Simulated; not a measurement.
# PtS2 (1T monolayer): band edges against the vacuum level

Wanted: ionisation potential and electron affinity of PtS2 (1T monolayer) from density functionals and G0W0.

Main program and level: unnamed code; density functionals and G0W0, plane waves, PAW, Coulomb interaction cut off across the vacuum.

Most raw output is cut from this account.

### Step 1. Starting point

The cell holds 3 atoms: 1 Pt and 2 S. Its edges and angles: a = 3.541 Å, b = 3.541 Å, c = 28.200 Å, α = 90.0°, β = 90.0°, γ = 120.0°. Vacuum lies along c.

The structure was relaxed with PBE-D3(BJ). In the band run's own cell and settings the largest force is 0.06 eV/Å. The runs that relaxed it are not among those shown. Spin-orbit coupling is left out unless a step names it. The Coulomb interaction is cut off across the vacuum.

### Step 2. PBE, 6×6×1 mesh

Levels along a band path, at the cheap level, show where the edges lie and whether the meshes to come will hold them.

This step: DFT, PBE, plane waves, PAW; PAW set soft_1.

The input, input.yaml:

```yaml
crystal:
  lattice:
    - [3.5414836412, 0.0, 0.0]
    - [-1.7707418206, 3.0670148003, 0.0]
    - [0.0, 0.0, 28.2]
  atoms:
    - { symbol: Pt, position: [0.0, 0.0, 0.5] }
    - { symbol: S, position: [0.3333333333, 0.6666666667, 0.5440355586] }
    - { symbol: S, position: [0.6666666667, 0.3333333333, 0.4559644414] }
  periodic: [true, true, false]
kpoints:
  mp_grid: { grid: [6, 6, 1] }
  band_path:
    path:
      - [0, 0, 0]
      - [0.5, 0, 0]
      - [0.3333333333333, 0.3333333333333, 0]
      - [0, 0, 0]
    npoints: 10
hamiltonian:
  xc: pbe
  pseudopotentials: { kind: paw, paw: { folder: soft_1 } }
scf:
  occupations: { method: fermi_dirac, width: 0.02 }
  n_extra_bands: 5
output:
  eigenvalues: true
  forces: true
  stress: true
  write_density: true
  write_potential: true
  elf: true
  volumetric_format: npy
```

The run is started by

```bash
> dft run input.yaml --threads 4 --pin off --max-ram 17510MiB --backend cpu --events-out ev --progress --plain --runs-dir out
```

It took 2.3 s on 4 threads of Arm Neoverse V1, shared host; peak memory 0.52 GiB; 8.3 s of CPU time.

This step gave:

```yaml
filled_bands: 15
gap: 1.819 eV
valence_top_at: k = (0.150, 0.000, 0.000)
conduction_bottom_at: k = (0.250, 0.000, 0.000)
least_direct_gap: 1.939 eV
cell_height: 28.20 Å
thickness_between_outer_atoms: 2.484 Å
ionisation_potential_top_face: 6.360 eV
electron_affinity_top_face: 4.542 eV
```

The gap is indirect, with the least direct gap 0.12 eV higher.

Table of planar mean of the electrostatic potential energy by height above the sheet's middle:

| height above the sheet's middle (Å) | planar mean of the electrostatic potential energy (eV) |
| --- | --- |
| -8.22 | -4.6e-5 |
| -7.78 | 0 |
| -7.34 | -5.6e-5 |
| -6.90 | 0 |
| -6.46 | -7.6e-5 |
| -6.02 | -2.7e-5 |
| -5.58 | -1.9e-4 |
| -5.14 | -3.6e-4 |
| -4.70 | -0.00141 |
| -4.26 | -0.00458 |
| -3.82 | -0.0167 |
| -3.38 | -0.0602 |
| -2.94 | -0.226 |
| -2.50 | -0.866 |
| -2.06 | -3.42 |
| -1.62 | -9.92 |
| -1.18 | -12.8 |
| -0.73 | -14.9 |
| -0.29 | -18.5 |
| 0.29 | -18.5 |
| 0.73 | -14.9 |
| 1.18 | -12.8 |
| 1.62 | -9.92 |
| 2.06 | -3.42 |
| 2.50 | -0.866 |
| 2.94 | -0.226 |
| 3.38 | -0.0602 |
| 3.82 | -0.0167 |
| 4.26 | -0.00458 |
| 4.70 | -0.00141 |
| 5.14 | -3.6e-4 |
| 5.58 | -1.9e-4 |
| 6.02 | -2.7e-5 |
| 6.46 | -7.6e-5 |
| 6.90 | 0 |
| 7.34 | -5.6e-5 |
| 7.78 | 0 |
| 8.22 | -4.6e-5 |

### Step 3. HSE06, 6×6×1 mesh

HSE06 mixes in a quarter of exact exchange at short range. Exchange couples all pairs of k points, which makes a full band path dear, so levels are read on the mesh and at chosen points.

This step: DFT, HSE06, plane waves, PAW; PAW set soft_1.

The input, input.yaml:

```yaml
crystal:
  lattice:
    - [3.5414836412, 0.0, 0.0]
    - [-1.7707418206, 3.0670148003, 0.0]
    - [0.0, 0.0, 28.2]
  atoms:
    - { symbol: Pt, position: [0.0, 0.0, 0.5] }
    - { symbol: S, position: [0.3333333333, 0.6666666667, 0.5440355586] }
    - { symbol: S, position: [0.6666666667, 0.3333333333, 0.4559644414] }
  periodic: [true, true, false]
kpoints:
  mp_grid: { grid: [6, 6, 1] }
  band_path:
    path:
      - [0.0, 0.0, 0.0]
      - [0.5, 0.0, 0.0]
      - [0.3333333333, 0.3333333333, 0.0]
      - [0.15, 0.0, 0.0]
      - [0.25, 0.0, 0.0]
      - [0.2, 0.0, 0.0]
    npoints: 1
hamiltonian:
  xc: hse06
  pseudopotentials: { kind: paw, paw: { folder: soft_1 } }
scf:
  occupations: { method: fixed }
  n_extra_bands: 5
output:
  eigenvalues: true
```

It took 62 s on 4 threads; peak memory 3.7 GiB; 3.8 min of CPU time.

Numbers from this step:

| Quantity | Value |
| --- | --- |
| gap | 2.674 eV |
| valence top at | k = (0.167, 0.167, 0.000) |
| conduction bottom at | k = (0.250, 0.000, 0.000) |
| least direct gap | 2.854 eV |
| cell height | 28.20 Å |
| thickness between outer atoms | 2.484 Å |
| ionisation potential (top face) | 7.048 eV |
| electron affinity (top face) | 4.374 eV |
| exact-exchange fraction | 0.25 |

The gap stands +0.86 eV against PBE, and the valence top moves to (0.167, 0.167, 0.000).

### Step 4. G0W0@PBE, 197 bands, 6×6×1 mesh

G0W0 replaces the xc potential by the self-energy, built once from these orbitals. Only a window of levels is corrected, while the sums run over the empty bands that the input names. This step takes PAW set soft_1 files.

This step: G0W0 on PBE, plane waves, PAW; PAW set soft_1.

The input, input.yaml:

```yaml
crystal:
  lattice:
    - [3.5414836412, 0.0, 0.0]
    - [-1.7707418206, 3.0670148003, 0.0]
    - [0.0, 0.0, 28.2]
  atoms:
    - { symbol: Pt, position: [0.0, 0.0, 0.5] }
    - { symbol: S, position: [0.3333333333, 0.6666666667, 0.5440355586] }
    - { symbol: S, position: [0.6666666667, 0.3333333333, 0.4559644414] }
  periodic: [true, true, false]
kpoints:
  mp_grid: { grid: [6, 6, 1] }
hamiltonian:
  xc: pbe
  pseudopotentials: { kind: paw, paw: { folder: soft_1 } }
scf:
  occupations: { method: fixed }
gw:
  n_empty_bands: 182
  ecut_chi: 41
  qp_bands: [v2, c2]
  qp_kpoints: band_edges
  screening: { model: contour_deformation }
```

Run time: 25 s. Hardware: 4 threads; peak memory 1 GiB; 97 s of CPU time.

Numbers from this step:

- bands summed: 197
- plane waves in the screening matrix: 167
- G0W0 gap on the mesh: 3.081 eV
- k of the valence top: 0.1667, 0.1667, 0
- k of the conduction bottom: 0, 0.1667, 0
- starting gap on the mesh: 2.081 eV
- least direct G0W0 gap on the computed points: 3.105 eV

The gap on the mesh goes from 2.08 eV to 3.08 eV, a correction of +1.00 eV. Between the two edge states, bare exchange in place of the xc potential would open the gap by 6.06 eV, and correlation takes back 5.06 eV. The start differs from the 1.82 eV found before because this mesh misses an edge.

### Step 5. G0W0@PBE, 466 bands, 6×6×1 mesh

Another rung: the empty bands reach about as high as the screening cutoff, so the two stay in balance.

Changes to input.yaml since step 4:

```diff
@@ -17,5 +17,6 @@
   occupations: { method: fixed }
+  convergence: { dr2_threshold: 1.0e-10 }
 gw:
-  n_empty_bands: 182
-  ecut_chi: 41
+  n_empty_bands: 451
+  ecut_chi: 75.0
   qp_bands: [v2, c2]
```

Wall time 1.9 min (4 threads); peak memory 2.5 GiB.

This step gave:

| Item | Value |
| --- | --- |
| bands summed | 466 |
| plane waves in the screening matrix | 477 |
| G0W0 gap on the mesh | 3.121 eV |
| k of the valence top | 0.1667, 0.1667, 0 |
| k of the conduction bottom | 0, 0.1667, 0 |
| starting gap on the mesh | 2.081 eV |
| least direct G0W0 gap on the computed points | 3.128 eV |

Against the run with 6×6×1 mesh, 182 empty bands, screening to 41 eV, PAW set soft_1 files, the gap moves by +0.04 eV.

### Step 6. Edges on one scale

Energies in eV below the vacuum level of the top face. Times are wall times on 4 threads of Arm Neoverse V1, shared host, good to a factor of about two.

| level | mesh | ionisation potential | electron affinity | difference | time |
| --- | --- | --- | --- | --- | --- |
| PBE | 6×6×1 | 6.36 | 4.54 | 1.82 | 2.3 s |
| HSE06 | 6×6×1 | 7.05 | 4.37 | 2.67 | 62 s |
| G0W0@PBE, 197 bands | 6×6×1 | 6.46 | 3.38 | 3.08 | 25 s |
| G0W0@PBE, 466 bands | 6×6×1 | 6.74 | 3.62 | 3.12 | 1.9 min |

### Step 7. Results

| Item | Value |
| --- | --- |
| PBE | IP 6.36 eV, EA 4.54 eV |
| HSE06 | IP 7.05 eV, EA 4.37 eV |
| G0W0@PBE, 466 bands (short of the band limit) | IP 6.74 eV, EA 3.62 eV |
| estimated G0W0 limit | IP 6.95 eV, EA 3.80 eV |
| known limits | not at the basis limit; coarse mesh for a sheet; no spin polarisation; d states lean on the start; no spin-orbit coupling |

**Reading.** From 197 to 466 bands the ionisation potential grows by +0.28 eV while the gap changes by +0.04 eV. A line in one over the bands estimates limits of 6.95 eV and 3.80 eV. The 6×6×1 mesh misses a band edge: over a band path and the mesh of a run apart the PBE gap is 1.82 eV, so the G0W0 gap over the zone may lie about 0.26 eV below its value on the mesh. Absolute G0W0 levels, the valence edge above all, usually converge more slowly with bands than the gap, and all values hold for this one mesh. The mesh in the plane is coarse for a sheet; gap and any exciton binding can still move on denser ones. The runs have no spin polarisation. For a closed low-spin shell that is the natural state; where a d or f shell is open it is a constraint, and the gap is then not the crystal's own. With d states at the gap, one-shot GW leans hard on its start. The many-body steps are scalar-relativistic: spin-orbit coupling is not in them.

[Paths, hosts, dates, memory and timing lines, banners, echoed tables and standing remarks are left out of the program output.]

[Logs are printed without paths, hosts, clocks, repeated set-up lines and the standing remarks that a program may print on its own settings, such as how far it seeks lower states.]

[Runs of the session that timed out or met a known fault of the program may be left out.]

[Cells called generated may have been cut or substituted from an entry of the Crystallography Open Database or the Materials Project.]

[Hosts, paths, dates, database ids (printed as entryN), source tags and the programs' standing remarks are cut or masked in the printed files.]
